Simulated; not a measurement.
Rows from a G0W0 calculation on ZnCdTeSe (zincblende [001] superlattice) (Pmm2) (G0W0 on LDA, plane waves, PAW; 4×4×4 mesh, 81 empty bands, screening to 48 eV), in eV. Spin-orbit coupling is left out.

The structure was built from a prototype and need not be the compound's stable phase.

```tsv
row	Σx	Σc	Vxc	Z
A	-19.73	2.10	-17.69	0.73
B	-9.92	-3.09	-14.14	0.75
C	-7.82	-3.64	-12.00	0.75
D	-19.09	2.01	-17.16	0.73
```

**Question.** Which rows are filled states and which are empty ones, and how can one tell?

Filled: A and D. Empty: B and C. The sign of Σc tells: for a filled state bare exchange, which holds its interaction with itself, lies below Vxc (Σx − Vxc is -1.9 eV or lower here) and screening gives part back as a positive Σc. For an empty state Σx lies above Vxc (+4.2 eV or more) and the Coulomb hole leaves Σc negative.

Measured cost: 23 s on 1 × NVIDIA H100 80GB HBM3 (shared by up to 6 runs) with 3 threads of AMD EPYC 7R13 (Zen 3), shared host (G0W0, LDA, ZnCdTeSe, 4 atoms, k-mesh 4×4×4, cutoff 420 eV, 81 empty bands, screening cutoff 48 eV, contour deformation).

[Paths, hosts, dates, memory and timing lines, banners, echoed tables and standing remarks are left out of the program output.]

[Logs are printed without paths, hosts, clocks, repeated set-up lines and the standing remarks that a program may print on its own settings, such as how far it seeks lower states.]

[Runs of the session that timed out or met a known fault of the program may be left out.]

[Cells called generated may have been cut or substituted from an entry of the Crystallography Open Database or the Materials Project.]

[Hosts, paths, dates, database ids (printed as entryN), source tags and the programs' standing remarks are cut or masked in the printed files.]
